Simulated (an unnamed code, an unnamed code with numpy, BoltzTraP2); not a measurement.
# Band extrema and thermoelectric coefficients of MgSnO2 (invented, alpha-NaFeO2 type), part 2 of 2

Aim: where do the bands of MgSnO2 (invented, alpha-NaFeO2 type) have their extrema, how heavy are electrons and holes, and what Seebeck coefficient follows?

unnamed code; DFT PBEsol, scalar-relativistic, plane waves, PAW.

So far. Step 6 (Band mesh and path): The path shows an indirect gap of 0.09 eV (valence top at T, conduction bottom at F). The least direct gap is 1.28 eV. Step 9 (Curvature at the band edges): The refined gap is 0.086 eV, 80 meV under the value on the ground-state mesh, which misses an extremum.

## (10) Boltzmann transport at constant relaxation time

The bands are interpolated by star functions and summed on a fine mesh. With rigid bands and one relaxation time τ, the Seebeck coefficient is free of τ and the conductivities scale with it.

This step: DFT PBEsol, scalar-relativistic, plane waves, PAW (unnamed code with numpy post-processing).

This step gave:

```yaml
hole_density_of_states_mass_at_300_k: 1.65 m_e, all valleys
electron_density_of_states_mass_at_300_k: 0.865 m_e, all valleys; rough where light
gap_used: 0.0856 eV
```

Rigid bands, constant relaxation time; rows that the mesh does not resolve are left out; y agrees with x. Transport, by row, the first 40 of 48 rows:

| T (K) | doping (cm^-3, + holes) | mu - E_VBM (eV) | S x (uV/K) | S z (uV/K) | sigma/tau x (1/(Ω m s)) | sigma/tau z (1/(Ω m s)) | kappa_e/tau x (W/(m K s)) | kappa_e/tau z (W/(m K s)) | S² sigma/tau x (W/(m K² s)) | S² sigma/tau z (W/(m K² s)) | R_H, B along z (cm³/C) | Lorenz number (1e-8 V²/K²) | conductivity mass (m_e) | minority/majority carriers | mean S with tau ~ 1/DOS (uV/K) |
| --- | --- | --- | --- | --- | --- | --- | --- | --- | --- | --- | --- | --- | --- | --- | --- |
| 300 | -1.00e21 | 0.4703 | -29.7 | -24.4 | 5.84e19 | 6.22e19 | 4.23e14 | 4.46e14 | 5.15e10 | 3.71e10 | -0.00576 | 2.41 | 0.472 | 6.70e-10 | -13.5 |
| 300 | -3.00e20 | 0.2649 | -59.5 | -55.6 | 1.84e19 | 2.23e19 | 1.28e14 | 1.53e14 | 6.52e10 | 6.89e10 | -0.0199 | 2.3 | 0.429 | 6.30e-6 | -35.4 |
| 300 | -1.00e20 | 0.1683 | -110.2 | -106.7 | 6.34e18 | 8.01e18 | 4.09e13 | 5.23e13 | 7.70e10 | 9.12e10 | -0.0599 | 2.16 | 0.409 | 7.90e-4 | -76.3 |
| 300 | -3.00e19 | 0.1099 | -184.8 | -163.3 | 2.00e18 | 2.62e18 | 1.45e13 | 3.00e13 | 6.82e10 | 6.98e10 | -0.192 | 2.97 | 0.393 | 0.025 | -143.9 |
| 300 | -1.00e19 | 0.0788 | -223.5 | -103.6 | 8.48e17 | 1.30e18 | 1.28e13 | 4.48e13 | 4.24e10 | 1.40e10 | -0.431 | 7.82 | - | 0.2 | -186.5 |
| 300 | -3.00e18 | 0.0634 | -201.1 | 25.8 | 5.53e17 | 1.10e18 | 1.62e13 | 5.34e13 | 2.24e10 | 7.33e8 | -0.595 | 12.9 | - | 0.6 | -180.8 |
| 300 | -1.00e18 | 0.0587 | -180.1 | 75.3 | 4.93e17 | 1.10e18 | 1.76e13 | 5.41e13 | 1.60e10 | 6.22e9 | -0.628 | 14.3 | - | 0.84 | -169.9 |
| 300 | -1.00e17 | 0.0566 | -167.8 | 97.5 | 4.70e17 | 1.11e18 | 1.83e13 | 5.40e13 | 1.32e10 | 1.05e10 | -0.636 | 14.8 | - | 0.98 | -163.2 |
| 300 | 1.00e17 | 0.0561 | -164.8 | 102.4 | 4.65e17 | 1.11e18 | 1.84e13 | 5.40e13 | 1.26e10 | 1.16e10 | -0.637 | 14.9 | - | 0.98 | -161.6 |
| 300 | 1.00e18 | 0.054 | -150.3 | 123.8 | 4.45e17 | 1.12e18 | 1.91e13 | 5.37e13 | 1.01e10 | 1.73e10 | -0.639 | 15.2 | - | 0.84 | -153.5 |
| 300 | 3.00e18 | 0.0495 | -112.1 | 167.3 | 4.10e17 | 1.18e18 | 2.05e13 | 5.22e13 | 5.15e9 | 3.31e10 | -0.621 | 15.5 | - | 0.61 | -132 |
| 300 | 1.00e19 | 0.0356 | 50.5 | 258.1 | 3.67e17 | 1.56e18 | 2.29e13 | 4.47e13 | 9.37e8 | 1.04e11 | -0.371 | 13.2 | - | 0.22 | -39.1 |
| 300 | 3.00e19 | 0.0109 | 285.7 | 279.3 | 5.34e17 | 3.22e18 | 1.79e13 | 3.89e13 | 4.36e10 | 2.51e11 | 0.0811 | 5.8 | - | 0.035 | 92.6 |
| 300 | 1.00e20 | -0.0243 | 297.9 | 220.3 | 1.60e18 | 9.17e18 | 1.49e13 | 7.08e13 | 1.42e11 | 4.45e11 | 0.0678 | 2.71 | 0.685 | 0.0028 | 89.3 |
| 300 | 3.00e20 | -0.0623 | 220.4 | 165.6 | 5.18e18 | 2.32e19 | 3.08e13 | 1.61e14 | 2.52e11 | 6.36e11 | 0.023 | 2.21 | 0.756 | 2.20e-4 | 49.4 |
| 300 | 1.00e21 | -0.1157 | 127.6 | 110 | 1.82e19 | 6.28e19 | 1.01e14 | 4.00e14 | 2.96e11 | 7.59e11 | 0.00656 | 2.02 | 0.853 | 8.40e-6 | 54.6 |
| 600 | -1.00e21 | 0.4636 | -58.8 | -48.4 | 5.82e19 | 6.10e19 | 8.16e14 | 8.28e14 | 2.01e11 | 1.43e11 | -0.00573 | 2.31 | 0.477 | 3.90e-5 | -28.1 |
| 600 | -3.00e20 | 0.2532 | -109.4 | -97.7 | 1.84e19 | 2.19e19 | 2.54e14 | 3.25e14 | 2.21e11 | 2.09e11 | -0.0195 | 2.36 | 0.435 | 0.0076 | -71.2 |
| 600 | -1.00e20 | 0.1543 | -148.6 | -95.2 | 7.42e18 | 9.83e18 | 1.65e14 | 3.65e14 | 1.64e11 | 8.91e10 | -0.0478 | 4.69 | - | 0.13 | -120.4 |
| 600 | -3.00e19 | 0.1107 | -129.7 | -3.1 | 4.67e18 | 7.44e18 | 1.98e14 | 4.87e14 | 7.86e10 | 70400000 | -0.0671 | 8.78 | - | 0.54 | -143.5 |
| 600 | -1.00e19 | 0.0984 | -108.8 | 41.1 | 4.16e18 | 7.24e18 | 2.16e14 | 5.12e14 | 4.93e10 | 1.22e10 | -0.0693 | 10.1 | - | 0.82 | -146.9 |
| 600 | -3.00e18 | 0.0942 | -99.4 | 57.3 | 4.02e18 | 7.23e18 | 2.22e14 | 5.18e14 | 3.97e10 | 2.37e10 | -0.0693 | 10.5 | - | 0.94 | -147.4 |
| 600 | -1.00e18 | 0.093 | -96.6 | 61.9 | 3.98e18 | 7.23e18 | 2.24e14 | 5.19e14 | 3.71e10 | 2.77e10 | -0.0692 | 10.6 | - | 0.98 | -147.5 |
| 600 | -1.00e17 | 0.0925 | -95.3 | 64 | 3.96e18 | 7.24e18 | 2.25e14 | 5.20e14 | 3.60e10 | 2.96e10 | -0.0691 | 10.7 | - | 1 | -147.5 |
| 600 | 1.00e17 | 0.0923 | -95 | 64.5 | 3.96e18 | 7.24e18 | 2.25e14 | 5.20e14 | 3.57e10 | 3.01e10 | -0.0691 | 10.7 | - | 1 | -147.5 |
| 600 | 1.00e18 | 0.0918 | -93.6 | 66.5 | 3.94e18 | 7.24e18 | 2.26e14 | 5.20e14 | 3.46e10 | 3.20e10 | -0.069 | 10.7 | - | 0.98 | -147.6 |
| 600 | 3.00e18 | 0.0906 | -90.6 | 71.1 | 3.91e18 | 7.25e18 | 2.27e14 | 5.21e14 | 3.21e10 | 3.67e10 | -0.0688 | 10.8 | - | 0.94 | -147.6 |
| 600 | 1.00e19 | 0.0866 | -79.4 | 87.1 | 3.79e18 | 7.29e18 | 2.33e14 | 5.23e14 | 2.39e10 | 5.53e10 | -0.0678 | 11.1 | - | 0.82 | -147.4 |
| 600 | 3.00e19 | 0.0756 | -43.2 | 129.4 | 3.55e18 | 7.57e18 | 2.48e14 | 5.20e14 | 6.62e9 | 1.27e11 | -0.0621 | 11.5 | - | 0.56 | -144.4 |
| 600 | 1.00e20 | 0.0439 | 89.2 | 218.9 | 3.47e18 | 9.85e18 | 2.59e14 | 4.59e14 | 2.77e10 | 4.72e11 | -0.0264 | 9.7 | - | 0.19 | -111.3 |
| 600 | 3.00e20 | -0.0085 | 220.5 | 239.5 | 5.70e18 | 2.02e19 | 1.90e14 | 3.93e14 | 2.77e11 | 1.16e12 | 0.0108 | 4.08 | 0.828 | 0.029 | -0.7 |
| 600 | 1.00e21 | -0.0855 | 182.7 | 176.3 | 1.67e19 | 5.76e19 | 1.95e14 | 6.85e14 | 5.56e11 | 1.79e12 | 0.00623 | 1.97 | 0.931 | 0.0021 | 73.3 |
| 900 | -1.00e21 | 0.4524 | -85.7 | -69.3 | 5.79e19 | 5.94e19 | 1.20e15 | 1.19e15 | 4.25e11 | 2.86e11 | -0.00567 | 2.28 | 0.484 | 0.0022 | -43.4 |
| 900 | -3.00e20 | 0.2444 | -130.4 | -86.8 | 2.04e19 | 2.46e19 | 5.76e14 | 1.04e15 | 3.48e11 | 1.85e11 | -0.0167 | 3.72 | - | 0.098 | -94 |
| 900 | -1.00e20 | 0.1682 | -122 | -16.1 | 1.26e19 | 1.80e19 | 6.31e14 | 1.42e15 | 1.87e11 | 4.67e9 | -0.0247 | 6.9 | - | 0.46 | -121.1 |
| 900 | -3.00e19 | 0.1426 | -101.6 | 32.5 | 1.08e19 | 1.72e19 | 6.92e14 | 1.53e15 | 1.12e11 | 1.82e10 | -0.0261 | 8.33 | - | 0.8 | -128.6 |
| 900 | -1.00e19 | 0.1356 | -93.5 | 47.4 | 1.04e19 | 1.72e19 | 7.10e14 | 1.56e15 | 9.14e10 | 3.86e10 | -0.0262 | 8.68 | - | 0.93 | -130.2 |
| 900 | -3.00e18 | 0.1332 | -90.5 | 52.7 | 1.03e19 | 1.72e19 | 7.17e14 | 1.56e15 | 8.45e10 | 4.77e10 | -0.0261 | 8.79 | - | 0.98 | -130.7 |
| 900 | -1.00e18 | 0.1325 | -89.6 | 54.1 | 1.03e19 | 1.72e19 | 7.18e14 | 1.56e15 | 8.26e10 | 5.04e10 | -0.0261 | 8.82 | - | 0.99 | -130.9 |
| 900 | -1.00e17 | 0.1322 | -89.2 | 54.8 | 1.03e19 | 1.72e19 | 7.19e14 | 1.56e15 | 8.17e10 | 5.17e10 | -0.0261 | 8.84 | - | 1 | -130.9 |

Mean of the diagonal. Table of Seebeck coefficient by p-type doping:

| p-type doping (cm^-3) | 300 K (μV/K) | 600 K (μV/K) | 900 K (μV/K) |
| --- | --- | --- | --- |
| 1.0e17 | -75.8 | -41.8 | -41.1 |
| 1.0e18 | -58.9 | -40.2 | -40.6 |
| 3.0e18 | -19 | -36.7 | -39.5 |
| 1.0e19 | 120 | -23.9 | -35.6 |
| 3.0e19 | 284 | 14.4 | -24.1 |
| 1.0e20 | 272 | 132 | 17.8 |
| 3.0e20 | 202 | 227 | 118 |
| 1.0e21 | 122 | 180 | 188 |

Table of density of states by energy, zero at the valence-band maximum; read off at these points:

energy (eV), density of states (states/eV/cell) and a bar:
```
    -1.50       0.06 
    -1.40       0.22 ##
    -1.30       0.35 ###
    -1.20       0.49 ####
    -1.10       0.73 #######
    -1.00       1.17 ###########
    -0.90       1.34 #############
    -0.80       1.60 ###############
    -0.70       2.19 ####################
    -0.60       2.52 ########################
    -0.50       3.20 ##############################
    -0.40       2.18 ####################
    -0.30       1.99 ###################
    -0.20       1.44 #############
    -0.10       0.82 ########
     0.00       0.01 
     0.10       0.03 
     0.20       0.09 #
     0.30       0.14 #
     0.40       0.18 ##
     0.50       0.23 ##
     0.60       0.26 ##
     0.70       0.33 ###
     0.80       0.38 ###
     0.90       0.43 ####
     1.00       0.54 #####
     1.10       0.67 ######
     1.20       0.85 ########
     1.30       1.31 ############
     1.32       1.31 ############
     1.40       1.20 ###########
     1.50       1.07 ##########
```

The hot, lightly doped rows show conduction by both carriers. Its onset is set by the gap, which a semilocal level does not get right.

Settings: bands on 18×18×18 points, 3241 star functions (5 a point), sums on 120×120×120; no shift of the gap.

The thermal density-of-states mass of electrons, 0.86 mₑ, agrees with 0.86 mₑ from the curvature and the valley count.

## (11) BoltzTraP2

BoltzTraP2 reads the same dense bands, as an independent check.

This step: DFT PBEsol, scalar-relativistic, plane waves, PAW; rigid bands, constant relaxation time (BoltzTraP2 26.3.1).

Launch:

```console
> btp2 -vv -n 2 interpolate -m 8 -e -0.1 -E 0.1 boltztrap.boltztrap
> btp2 -vv -n 2 integrate interpolation.bt2 250:800:250
```

Wall time 7.2 s (2 threads of Arm Neoverse V2, shared host); peak memory 0.77 GiB.

Resolved: 1.6 or more steps of the interpolation mesh to the thermal or Fermi wavevector, and some 400 points in the thermal shell; interpolated between the rows of .condtens and .halltens to the stated doping; y agrees with x. Transport, by row:

| T (K) | doping (cm^-3, + holes) | mu - E_VBM (eV) | S x (uV/K) | S z (uV/K) | sigma/tau x (1/(Ω m s)) | sigma/tau z (1/(Ω m s)) | kappa_e/tau x (W/(m K s)) | kappa_e/tau z (W/(m K s)) | R_H xyz, B along z (cm³/C) | resolved by the mesh |
| --- | --- | --- | --- | --- | --- | --- | --- | --- | --- | --- |
| 250 | -1.00e21 | 0.4711 | -22.4 | -21.7 | 5.96e19 | 6.27e19 | 3.43e14 | 3.73e14 | -0.00562 | yes |
| 250 | -3.00e20 | 0.266 | -49 | -47.8 | 1.86e19 | 2.25e19 | 1.06e14 | 1.30e14 | -0.0197 | yes |
| 250 | -1.00e20 | 0.171 | -96 | -93.1 | 6.30e18 | 8.07e18 | 3.52e13 | 4.39e13 | -0.0605 | no |
| 250 | -3.00e19 | 0.115 | -167.7 | -163.3 | 1.97e18 | 2.51e18 | 1.04e13 | 1.63e13 | -0.195 | no |
| 250 | -1.00e19 | 0.0837 | -235.3 | -175.9 | 7.26e17 | 9.90e17 | 5.47e12 | 1.77e13 | -0.524 | no |
| 250 | -1.00e18 | 0.0585 | -234.3 | 29.2 | 2.93e17 | 6.10e17 | 6.91e12 | 2.64e13 | -1.14 | no |
| 250 | 1.00e18 | 0.0484 | -165.5 | 156.9 | 2.19e17 | 6.46e17 | 8.56e12 | 2.58e13 | -1.26 | no |
| 250 | 1.00e19 | 0.0228 | 198.4 | 297.7 | 2.00e17 | 1.36e18 | 9.58e12 | 1.85e13 | -0.116 | no |
| 250 | 3.00e19 | -0.0017 | 334 | 256.7 | 4.32e17 | 3.45e18 | 6.87e12 | 2.44e13 | 0.195 | yes |
| 250 | 1.00e20 | -0.0342 | 281.9 | 187.1 | 1.51e18 | 9.97e18 | 1.03e13 | 6.25e13 | 0.0735 | no |
| 250 | 3.00e20 | -0.0691 | 202.2 | 141.9 | 5.14e18 | 2.40e19 | 2.64e13 | 1.45e14 | 0.0234 | yes |
| 250 | 1.00e21 | -0.1188 | 113.4 | 96 | 1.84e19 | 6.34e19 | 8.87e13 | 3.45e14 | 0.00658 | yes |
| 500 | -1.00e21 | 0.4665 | -49.1 | -40.9 | 5.82e19 | 6.16e19 | 6.88e14 | 7.08e14 | -0.00574 | yes |
| 500 | -3.00e20 | 0.2577 | -94.6 | -87 | 1.84e19 | 2.20e19 | 2.05e14 | 2.46e14 | -0.0198 | yes |
| 500 | -1.00e20 | 0.157 | -149.2 | -121.4 | 6.68e18 | 8.59e18 | 9.33e13 | 1.79e14 | -0.0551 | yes |
| 500 | -3.00e19 | 0.1048 | -153.9 | -42.5 | 3.30e18 | 5.06e18 | 1.02e14 | 2.65e14 | -0.102 | no |
| 500 | -1.00e19 | 0.0888 | -128.6 | 25 | 2.69e18 | 4.70e18 | 1.16e14 | 2.93e14 | -0.113 | no |
| 500 | -1.00e18 | 0.0805 | -105.6 | 65.5 | 2.46e18 | 4.68e18 | 1.25e14 | 3.00e14 | -0.113 | no |
| 500 | 1.00e18 | 0.0789 | -100.5 | 73.5 | 2.42e18 | 4.68e18 | 1.27e14 | 3.01e14 | -0.113 | no |
| 500 | 1.00e19 | 0.0705 | -68 | 115.5 | 2.25e18 | 4.80e18 | 1.35e14 | 3.01e14 | -0.107 | no |
| 500 | 3.00e19 | 0.0571 | -1.9 | 175.7 | 2.09e18 | 5.26e18 | 1.45e14 | 2.89e14 | -0.0859 | no |
| 500 | 1.00e20 | 0.0217 | 183.3 | 253.6 | 2.42e18 | 8.54e18 | 1.33e14 | 2.35e14 | -0.00244 | yes |
| 500 | 3.00e20 | -0.0282 | 244 | 228.5 | 5.35e18 | 2.05e19 | 9.25e13 | 2.63e14 | 0.0178 | yes |
| 500 | 1.00e21 | -0.0974 | 170.1 | 158.3 | 1.71e19 | 5.93e19 | 1.51e14 | 5.89e14 | 0.00644 | yes |
| 750 | -1.00e21 | 0.4586 | -72.8 | -59.7 | 5.79e19 | 6.02e19 | 1.00e15 | 9.98e14 | -0.00571 | yes |
| 750 | -3.00e20 | 0.2471 | -124.3 | -100.1 | 1.90e19 | 2.26e19 | 3.70e14 | 5.70e14 | -0.0186 | yes |
| 750 | -1.00e20 | 0.1583 | -134.7 | -48.6 | 9.57e18 | 1.33e19 | 3.53e14 | 8.12e14 | -0.0345 | no |
| 750 | -3.00e19 | 0.1265 | -110.8 | 19.3 | 7.51e18 | 1.20e19 | 4.05e14 | 9.36e14 | -0.0393 | no |
| 750 | -1.00e19 | 0.1166 | -96.9 | 46 | 7.03e18 | 1.19e19 | 4.25e14 | 9.62e14 | -0.0396 | no |
| 750 | -1.00e18 | 0.1128 | -90.2 | 56.9 | 6.87e18 | 1.19e19 | 4.33e14 | 9.69e14 | -0.0394 | no |
| 750 | 1.00e18 | 0.1119 | -88.7 | 59.4 | 6.84e18 | 1.19e19 | 4.35e14 | 9.70e14 | -0.0394 | no |
| 750 | 1.00e19 | 0.1081 | -81.9 | 70.3 | 6.68e18 | 1.19e19 | 4.43e14 | 9.76e14 | -0.0392 | no |
| 750 | 3.00e19 | 0.0987 | -62 | 97 | 6.37e18 | 1.21e19 | 4.61e14 | 9.81e14 | -0.0376 | no |
| 750 | 1.00e20 | 0.0739 | 4.8 | 162 | 5.92e18 | 1.34e19 | 4.97e14 | 9.47e14 | -0.0287 | yes |
| 750 | 3.00e20 | 0.022 | 149.7 | 228.5 | 6.95e18 | 2.12e19 | 4.51e14 | 7.78e14 | -0.00175 | yes |
| 750 | 1.00e21 | -0.0646 | 189.2 | 195.4 | 1.63e19 | 5.56e19 | 3.24e14 | 8.83e14 | 0.00539 | yes |

## (12) Transport again, with the gap or the interpolation changed

Another number of star functions tests whether the interpolation has settled.

This step: DFT PBEsol, scalar-relativistic, plane waves, PAW (unnamed code with numpy post-processing).

This step gave:

* hole density-of-states mass at 300 K: 1.67 m_e, all valleys
* electron density-of-states mass at 300 K: 0.857 m_e, all valleys; rough where light

Mean of the diagonal. The Seebeck coefficient by n-type doping:

| n-type doping (cm^-3) | 300 K (μV/K) | 600 K (μV/K) | 900 K (μV/K) |
| --- | --- | --- | --- |
| 1.0e17 | - | -42.2 | -41.4 |
| 1.0e18 | - | -43.8 | -41.9 |
| 3.0e18 | - | -47.2 | -43 |
| 1.0e19 | - | -58.9 | -46.8 |
| 3.0e19 | -178 | -87.7 | -57.1 |
| 1.0e20 | -110 | -131 | -87 |
| 3.0e20 | -58.5 | -106 | -116 |
| 1.0e21 | -28.5 | -55.1 | -80.1 |

Mean of the diagonal. Seebeck coefficient against p-type doping:

| p-type doping (cm^-3) | 300 K (μV/K) | 600 K (μV/K) | 900 K (μV/K) |
| --- | --- | --- | --- |
| 1.0e17 | - | -41.8 | -41.3 |
| 1.0e18 | - | -40.3 | -40.8 |
| 3.0e18 | - | -36.7 | -39.7 |
| 1.0e19 | 119 | -23.9 | -35.8 |
| 3.0e19 | 281 | 14.5 | -24.3 |
| 1.0e20 | 270 | 133 | 17.6 |
| 3.0e20 | 201 | 227 | 117 |
| 1.0e21 | 122 | 180 | 188 |

The hot, lightly doped rows show conduction by both carriers. Its onset is set by the gap, which a semilocal level does not get right.

Settings: bands on 18×18×18 points, 670 star functions (1 a point), sums on 72×72×72; no shift of the gap.

For p-type 1e18 cm⁻³ at 900 K the Seebeck coefficient goes from -41 to -41 µV/K.

## (13) What came out

```
gap                                                      : 0.086 eV, indirect
valence-band maximum                                     : T
conduction-band minimum                                  : F
electron masses (mₑ)                                     : 0.253, 0.483, 0.582
electron valleys                                         : 3
hole masses (mₑ)                                         : 0.14, 2.89, 2.93
Seebeck coefficient at 300 K, n-type 1e19 cm⁻³ (x, y, z) : -224, -224, -104 µV/K
Seebeck coefficient at 300 K, p-type 1e19 cm⁻³ (x, y, z) : 50, 50, 258 µV/K
```

What this shows: MgSnO2 (invented, alpha-NaFeO2 type) has an indirect gap of 0.09 eV at this level, from T to F, with conductivity masses of 0.39 mₑ (from the curvature) for electrons and 0.38 mₑ for holes. The conduction valley is anisotropic: its heaviest mass is 2.3 times its lightest. At 1e20 cm⁻³ and 300 K the power factor over τ is larger for holes, by a factor of 3.0; equal relaxation times are assumed, which favours heavy bands. At low doping and high temperature, carriers excited across this gap cut the Seebeck coefficient and raise the Lorenz number. Semilocal functionals usually give gaps that are too small, and light masses that are too light along with them. Spin–orbit coupling is left out, which can shift and split bands of the heavier elements. The structure was built on a prototype and is not known to exist; its stability against other structures was not tested. Heavy hole masses rest on level differences of a few meV, which the changing plane-wave count disturbs at this cutoff; they can be off by a quarter.

[Launcher and loader lines and one remark on files are left out of these logs.]

[Logs are printed without paths, hosts, clocks, repeated set-up lines and the standing remarks that a program may print on its own settings, such as how far it seeks lower states.]

[Hosts, paths, dates, database ids (printed as entryN), source tags and the programs' standing remarks are cut or masked in the printed files.]
